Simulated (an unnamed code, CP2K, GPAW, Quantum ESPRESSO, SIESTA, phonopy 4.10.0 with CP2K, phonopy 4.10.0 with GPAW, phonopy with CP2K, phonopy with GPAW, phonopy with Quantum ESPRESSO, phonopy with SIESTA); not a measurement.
# ZrTe3Pb (Pm-3m): zone-centre modes from displaced atoms, part 3 of 3

Wanted: relaxed cell and Γ modes of ZrTe3Pb (Pm-3m), from more than one program.

Quantum ESPRESSO 7.5; DFT PBEsol, scalar-relativistic, plane waves, PseudoDojo norm-conserving pseudopotentials (first level; the others are named where they enter).

So far, highest optical zone-centre mode (no LO-TO term) (cm⁻¹): step 5 (force constants by phonopy, Quantum ESPRESSO PBEsol (own cell)) 213; step 8 (from forces to phonons, SIESTA PBEsol DZP (own cell)) 242.

The structure was built from a prototype and need not be the compound's stable phase.

## (11) Force constants by phonopy, GPAW LDA dzp

Level of this step: DFT LDA, scalar-relativistic, numerical atomic orbitals (dzp), GPAW PAW setups (phonopy 4.10.0 with GPAW).

Input file phonons.py:

```python
import numpy as np
import phonopy

ph = phonopy.load('phonopy_disp.yaml', produce_fc=False, is_nac=False)
f = np.load('forces.npy')
ph.forces = f - f.mean(axis=1, keepdims=True)
ph.produce_force_constants()
ph.symmetrize_force_constants()
ph.run_qpoints([[0, 0, 0]])
print('THz', np.round(ph.qpoints.frequencies[0], 3))
ph.set_irreps([0, 0, 0], degeneracy_tolerance=0.05)
ph.show_irreps()
```

Launch:

```bash
$ python phonons.py
```

What it wrote:

```text
THz [-2.298 -2.298 -2.298 -1.487 -1.487 -1.487 -0.765 -0.765 -0.765 -0.
 -0.     0.     6.455  6.455  6.455]

-------------------------------
  Irreducible representations
-------------------------------
q-point: [0. 0. 0.]
Point group: m-3m
Point group at q-point: m-3m

Original rotation matrices:

     1         2         3         4         5         6
 --------  --------  --------  --------  --------  --------
  1  0  0  -1  0  0   0 -1  0   0  1  0  -1  0  0   1  0  0
  0  1  0   0 -1  0   1  0  0  -1  0  0   0 -1  0   0  1  0
  0  0  1   0  0 -1   0  0  1   0  0 -1   0  0  1   0  0 -1

     7         8         9        10        11        12
 --------  --------  --------  --------  --------  --------
[...]
13        14        15        16        17        18
 --------  --------  --------  --------  --------  --------
[...]
37        38        39        40        41        42
[...]
43        44        45        46        47        48
[...]
Transformation matrix:

 1.000  0.000  0.000
 0.000  1.000  0.000
[...]
C2        sgd       C3        S6        C4        S4
[...]
C3        S6        C2        sgd       C3        S6
[...]
C4        S4        C3        S6        C4        S4
[...]
C3        S6        C2        sgd       C3        S6
 --------  --------  --------  --------  --------  --------
[...]
C2        sgd       C3        S6        C4        S4
 --------  --------  --------  --------  --------  --------
[...]
0  0 -1   0  0  1   0  0 -1   0  0  1   0  0 -1   0  0  1
  0 -1  0   0  1  0  -1  0  0   1  0  0   0  1  0   0 -1  0

Character table:

  1 (  -2.298): T1u
    ( 3,   0.0) ( 3, 180.0) ( 1,   0.0) ( 1, 180.0) ( 1, 180.0) ( 1,   0.0)
    ( 1,   0.0) ( 1, 180.0) ( 1, 180.0) ( 1,   0.0) ( 1, 180.0) ( 1,   0.0)
    ( 1, 180.0) ( 1,   0.0) ( 1, 180.0) ( 1,   0.0) ( 0,   0.0) ( 0,   0.0)
[...]
4 (  -1.487): T2u
[...]
7 (  -0.765): T1u
[...]
10 (  -0.000): T1u
[...]
13 (   6.455): T1u
[...]
( 0,   0.0) ( 0,   0.0) ( 1, 180.0) ( 1,   0.0) ( 0,   0.0) ( 0,   0.0)
    ( 1, 180.0) ( 1,   0.0) ( 0,   0.0) ( 0,   0.0) ( 1,   0.0) ( 1, 180.0)
```

Worked out from the results:

```
highest optical zone-centre mode (no LO-TO term) : 215.3 cm⁻¹
lowest optical zone-centre mode                  : -76.65 cm⁻¹
```

No LO-TO term; unit eigenvectors of the mass-weighted matrix. The modes at Γ (shares of kinetic energy by element, %) (negative means imaginary):

```
mode  frequency (cm⁻¹)  symmetry  Pb %  Zr %  Te %
   1             -76.7       T1u    63     0    37
   2             -76.7       T1u    63     0    37
   3             -76.7       T1u    63     0    37
   4             -49.6       T2u     0     0   100
   5             -49.6       T2u     0     0   100
   6             -49.6       T2u     0     0   100
   7             -25.5       T1u     7    49    44
   8             -25.5       T1u     7    49    44
   9             -25.5       T1u     7    49    44
  10               0.0       T1u    30    13    56
  11               0.0       T1u    30    13    56
  12               0.0       T1u    30    13    56
  13             215.3       T1u     0    37    63
  14             215.3       T1u     0    37    63
  15             215.3       T1u     0    37    63
```

Displacements in mode 2 (-76.7 cm⁻¹), the largest set to 1:
```
Pb1  0.03  0.81  1.00
Zr2  0.00 -0.05 -0.06
Te3 -0.02 -0.54 -0.24
Te4 -0.02 -0.19 -0.67
Te5 -0.01 -0.54 -0.67
```

Displacements in mode 14 (215.3 cm⁻¹), the largest set to 1:
```
Pb1  0.00 -0.01 -0.01
Zr2  0.00 -0.49 -0.93
Te3  0.00 -0.08  1.00
Te4  0.00  0.53 -0.16
Te5  0.00 -0.08 -0.16
```

The highest optical mode goes from 213.2 cm⁻¹ in the first level to 215.3 cm⁻¹ in the same cell, which was relaxed with PBEsol and not with LDA.

## (12) Side by side: Quantum ESPRESSO PBEsol PseudoDojo 68 (own cell) and GPAW LDA dzp

Numbers from this step:

```yaml
root_mean_square_difference: 8.29 cm⁻¹
largest_difference: 13.4 cm⁻¹
```

Optical modes, paired by symmetry label. Frequencies side by side, by row:

```
q (reciprocal lattice)  mode  Quantum ESPRESSO PBEsol PseudoDojo 68 (own cell) (cm⁻¹)  GPAW LDA dzp (cm⁻¹)
                 0 0 0     1                                                   -73.94               -76.65
                 0 0 0     2                                                   -73.94               -76.65
                 0 0 0     3                                                   -73.94               -76.65
                 0 0 0     4                                                      -63                -49.6
                 0 0 0     5                                                      -63                -49.6
                 0 0 0     6                                                      -63                -49.6
                 0 0 0     7                                                   -34.67               -25.53
                 0 0 0     8                                                   -34.67               -25.53
                 0 0 0     9                                                   -34.67               -25.53
                 0 0 0    13                                                    213.2                215.3
                 0 0 0    14                                                    213.2                215.3
                 0 0 0    15                                                    213.2                215.3
```

The largest difference on the solved modes is 13.4 cm⁻¹, 6.3 % of the first level's highest frequency, on a mode that goes from 63i to 50i cm⁻¹.

## (13) Forces on displaced atoms, CP2K GFN1-xTB

Extended tight binding keeps a minimal basis and fitted matrix elements, to save cost against DFT; its parameters were fitted to molecules.

This step: GFN1-xTB tight binding, periodic (CP2K 2026.2).

Input file forces.py:

```python
import os
import numpy as np
from ase.io import read, write
from ase.calculators.cp2k import CP2K
from glob import glob

INP = '''&FORCE_EVAL
 &DFT
  &QS
   METHOD xTB
   EPS_DEFAULT 1E-12
   &XTB
    GFN_TYPE 1
    DO_EWALD T
    CHECK_ATOMIC_CHARGES F
   &END
  &END
  &POISSON
   &EWALD
    EWALD_TYPE SPME
    ALPHA 1.0
    GMAX 75
   &END
  &END
  &KPOINTS
   SCHEME MONKHORST-PACK 6 6 6
   GAMMA_CENTERED T
  &END
  &SCF
   EPS_SCF 1E-6
   SCF_GUESS ATOMIC
   ADDED_MOS 10
   &DIAGONALIZATION
   &END
   &MIXING
    METHOD BROYDEN_MIXING
    ALPHA 0.2
    NBUFFER 10
   &END
   &SMEAR
    METHOD FERMI_DIRAC
    ELECTRONIC_TEMPERATURE 1160
   &END
  &END
 &END
&END'''

def calculator(label):
    return CP2K(command='mpirun -n 4 cp2k.psmp -s', label=label, xc=None, basis_set=None, basis_set_file=None, potential_file=None,
                pseudo_potential=None, cutoff=None, max_scf=200, poisson_solver=None, stress_tensor=False, print_level='MEDIUM', inp=INP)

forces = []
for name in sorted(glob('POSCAR-*')):
    atoms = read(name, format='vasp')
    atoms.calc = calculator(name.replace('POSCAR', 'disp'))
    forces.append(atoms.get_forces())
    print(name, 'energy', round(atoms.get_potential_energy(), 6), 'eV  largest force', round(float(abs(forces[-1]).max()), 5), 'eV/A', flush=True)
    atoms.calc.close()
np.save('forces.npy', np.array(forces))
```

Input file POSCAR:

```
Pb Zr Te
 1.0000000000000000
     5.5383054999999999    0.0000000000000000    0.0000000000000000
     0.0000000000000000    5.5383054999999999    0.0000000000000000
     0.0000000000000000    0.0000000000000000    5.5383054999999999
 Pb  Zr  Te 
   1   1   3
Direct
  0.0000000000000000  0.0000000000000000  0.0000000000000000
  0.5000000000000000  0.5000000000000000  0.5000000000000000
  0.5000000000000000  0.5000000000000000  0.0000000000000000
  0.5000000000000000  0.0000000000000000  0.5000000000000000
  0.0000000000000000  0.5000000000000000  0.5000000000000000
```

Input file displace.py:

```python
import phonopy
from phonopy.interface.calculator import read_crystal_structure, write_supercells_with_displacements

cell, info = read_crystal_structure('POSCAR', interface_mode='vasp')
ph = phonopy.Phonopy(cell, supercell_matrix=[1, 1, 1], primitive_matrix='P')
ph.generate_displacements(distance=0.03)
write_supercells_with_displacements('vasp', ph.supercell, ph.supercells_with_displacements)
ph.save('phonopy_disp.yaml')
print(len(ph.supercells_with_displacements), 'displaced supercells of', len(ph.supercell), 'atoms')
```

Launch:

```bash
$ python displace.py
$ python forces.py
```

What it wrote:

```text
POSCAR-001 energy -397.568585 eV  largest force 0.20775 eV/A
POSCAR-002 energy -397.558451 eV  largest force 0.54852 eV/A
POSCAR-003 energy -397.561476 eV  largest force 0.46674 eV/A
```

Worked out from the results:

- net force left over, by displaced cell: 0, 0, 0 eV/Å

The largest force components lie between 0.21 and 0.55 eV/Å.

## (14) Force constants by phonopy, CP2K GFN1-xTB

phonons.py is that of step 11.

Launch:

```bash
$ python phonons.py
```

What it wrote:

```text
THz [-4.042 -4.042 -4.042 -3.026 -3.026 -3.026 -0.    -0.     0.     1.033
  1.033  1.033  9.164  9.164  9.164]

-------------------------------
  Irreducible representations
-------------------------------
q-point: [0. 0. 0.]
Point group: m-3m
Point group at q-point: m-3m

Original rotation matrices:

     1         2         3         4         5         6
 --------  --------  --------  --------  --------  --------
  1  0  0  -1  0  0   0 -1  0   0  1  0  -1  0  0   1  0  0
  0  1  0   0 -1  0   1  0  0  -1  0  0   0 -1  0   0  1  0
  0  0  1   0  0 -1   0  0  1   0  0 -1   0  0  1   0  0 -1

     7         8         9        10        11        12
 --------  --------  --------  --------  --------  --------
[...]
13        14        15        16        17        18
 --------  --------  --------  --------  --------  --------
[...]
37        38        39        40        41        42
[...]
43        44        45        46        47        48
[...]
Transformation matrix:

 1.000  0.000  0.000
 0.000  1.000  0.000
[...]
C2        sgd       C3        S6        C4        S4
[...]
C3        S6        C2        sgd       C3        S6
[...]
C4        S4        C3        S6        C4        S4
[...]
C3        S6        C2        sgd       C3        S6
 --------  --------  --------  --------  --------  --------
[...]
C2        sgd       C3        S6        C4        S4
 --------  --------  --------  --------  --------  --------
[...]
0  0 -1   0  0  1   0  0 -1   0  0  1   0  0 -1   0  0  1
  0 -1  0   0  1  0  -1  0  0   1  0  0   0  1  0   0 -1  0

Character table:

  1 (  -4.042): T1u
    ( 3,   0.0) ( 3, 180.0) ( 1,   0.0) ( 1, 180.0) ( 1, 180.0) ( 1,   0.0)
    ( 1,   0.0) ( 1, 180.0) ( 1, 180.0) ( 1,   0.0) ( 1, 180.0) ( 1,   0.0)
    ( 1, 180.0) ( 1,   0.0) ( 1, 180.0) ( 1,   0.0) ( 0,   0.0) ( 0,   0.0)
[...]
4 (  -3.026): T2u
[...]
7 (  -0.000): T1u
[...]
10 (   1.033): T1u
[...]
13 (   9.164): T1u
[...]
( 0,   0.0) ( 0,   0.0) ( 1, 180.0) ( 1,   0.0) ( 0,   0.0) ( 0,   0.0)
    ( 1, 180.0) ( 1,   0.0) ( 0,   0.0) ( 0,   0.0) ( 1,   0.0) ( 1, 180.0)
```

Numbers from this step:

```
highest optical zone-centre mode (no LO-TO term) : 305.7 cm⁻¹
lowest optical zone-centre mode                  : -134.8 cm⁻¹
```

No LO-TO term; unit eigenvectors of the mass-weighted matrix. The modes at Γ (shares of kinetic energy by element, %) (negative means imaginary):

```
mode  frequency (cm⁻¹)  symmetry  Pb %  Zr %  Te %
   1            -134.8       T1u    51     1    48
   2            -134.8       T1u    51     1    48
   3            -134.8       T1u    51     1    48
   4            -100.9       T2u     0     0   100
   5            -100.9       T2u     0     0   100
   6            -100.9       T2u     0     0   100
   7               0.0       T1u    30    13    56
   8               0.0       T1u    30    13    56
   9               0.0       T1u    30    13    56
  10              34.5       T1u    18    36    45
  11              34.5       T1u    18    36    45
  12              34.5       T1u    18    36    45
  13             305.7       T1u     0    50    50
  14             305.7       T1u     0    50    50
  15             305.7       T1u     0    50    50
```

The highest optical mode goes from 213 cm⁻¹ in the first level to 306 cm⁻¹ in the same cell, which was relaxed with PBEsol and not with GFN1-xTB.

## (15) Side by side: Quantum ESPRESSO PBEsol PseudoDojo 68 (own cell) and CP2K GFN1-xTB

Numbers from this step:

- root-mean-square difference: 67.98 cm⁻¹
- largest difference: 92.52 cm⁻¹

Optical modes, paired by symmetry label. Frequencies side by side, by row:

```
q (reciprocal lattice)  mode  Quantum ESPRESSO PBEsol PseudoDojo 68 (own cell) (cm⁻¹)  CP2K GFN1-xTB (cm⁻¹)
                 0 0 0     1                                                   -73.94                -134.8
                 0 0 0     2                                                   -73.94                -134.8
                 0 0 0     3                                                   -73.94                -134.8
                 0 0 0     4                                                      -63                -100.9
                 0 0 0     5                                                      -63                -100.9
                 0 0 0     6                                                      -63                -100.9
                 0 0 0     7                                                   -34.67                 34.46
                 0 0 0     8                                                   -34.67                 34.46
                 0 0 0     9                                                   -34.67                 34.46
                 0 0 0    13                                                    213.2                 305.7
                 0 0 0    14                                                    213.2                 305.7
                 0 0 0    15                                                    213.2                 305.7
```

The largest difference on the solved modes is 92.5 cm⁻¹, 43 % of the first level's highest frequency, on a mode that goes from 213 to 306 cm⁻¹.

## (16) The ladder

Results are set side by side.

Optical modes at the zone centre, no LO-TO term. Levels:

```
                                           level  volume (Å³/atom)  highest (cm⁻¹)  median (cm⁻¹)  lowest optical (cm⁻¹)  imaginary modes
Quantum ESPRESSO PBEsol PseudoDojo 68 (own cell)             33.98           213.2          -48.8                  -73.9                9
                    SIESTA PBEsol DZP (own cell)              32.7           242.2            -51                  -78.4                9
                                    GPAW LDA dzp             33.98           215.3          -37.6                  -76.7                9
                                   CP2K GFN1-xTB             33.98           305.7          -33.2                 -134.8                6
```

The highest mode spans 213.2 to 305.7 cm⁻¹ over the rows.

## (17) Results

```yaml
space_group_after_relaxation: Pm-3m
highest_and_lowest_optical_mode_quantum_espresso_pbesol_pseudodojo_68_own_cell: 213 and -74 cm⁻¹
highest_and_lowest_optical_mode_siesta_pbesol_dzp_own_cell: 242 and -78 cm⁻¹
highest_and_lowest_optical_mode_gpaw_lda_dzp: 215 and -77 cm⁻¹
highest_and_lowest_optical_mode_cp2k_gfn1_xtb: 306 and -135 cm⁻¹
highest_optical_zone_centre_mode_no_lo_to_term_first_level: 213.2 cm⁻¹
```

What this shows: With Quantum ESPRESSO PBEsol the optical modes of ZrTe3Pb at the zone centre run from 74i to 213 cm⁻¹, so the structure is a saddle point at this level. In the first level's cell, GPAW LDA dzp misses Quantum ESPRESSO PBEsol PseudoDojo 68 by 3.9 %, and CP2K GFN1-xTB, the farthest, misses it by 32 % of its highest frequency (root mean square). Each in its own relaxed cell, SIESTA PBEsol DZP misses Quantum ESPRESSO PBEsol PseudoDojo 68 by 7.1 % of its highest frequency (root mean square). Of the further levels SIESTA PBEsol DZP (own cell) and GPAW LDA dzp stand closest, 7.8 % apart by the same measure. Imaginary modes count as negative numbers here; near zero a small change of the force constants moves a frequency far, so these shares overstate differences in soft modes and another measure could rank the levels otherwise. The forces of GPAW LDA dzp don't sum to zero, a ripple of the grid, which takes part in the differences above. Every level has imaginary modes at the zone centre, so this structure is a saddle point. Fitted and semiempirical models are trusted only near the systems that they were fitted to. These are harmonic frequencies at zero temperature: anharmonic shifts and linewidths and thermal expansion are left out. Spin-orbit coupling is left out, which can matter for the heavy elements here. In a metal the frequencies hang on the k mesh and the smearing, most of all near Kohn anomalies. The unnamed code's run uses PAW files made for PBE under another functional. The structure is a hypothetical one, built on a prototype. The electrons are smeared by 0.0999611 and 0.1 eV in the forces, which acts like an electron temperature; in a metal or semimetal, modes can move by several per cent with it and with the k mesh.

[Host names and launcher messages were left out of these logs when they were recorded.]

[Logs are printed without paths, hosts, clocks, repeated set-up lines and the standing remarks that a program may print on its own settings, such as how far it seeks lower states.]

[Hosts, paths, dates, database ids (printed as entryN), source tags and the programs' standing remarks are cut or masked in the printed files.]
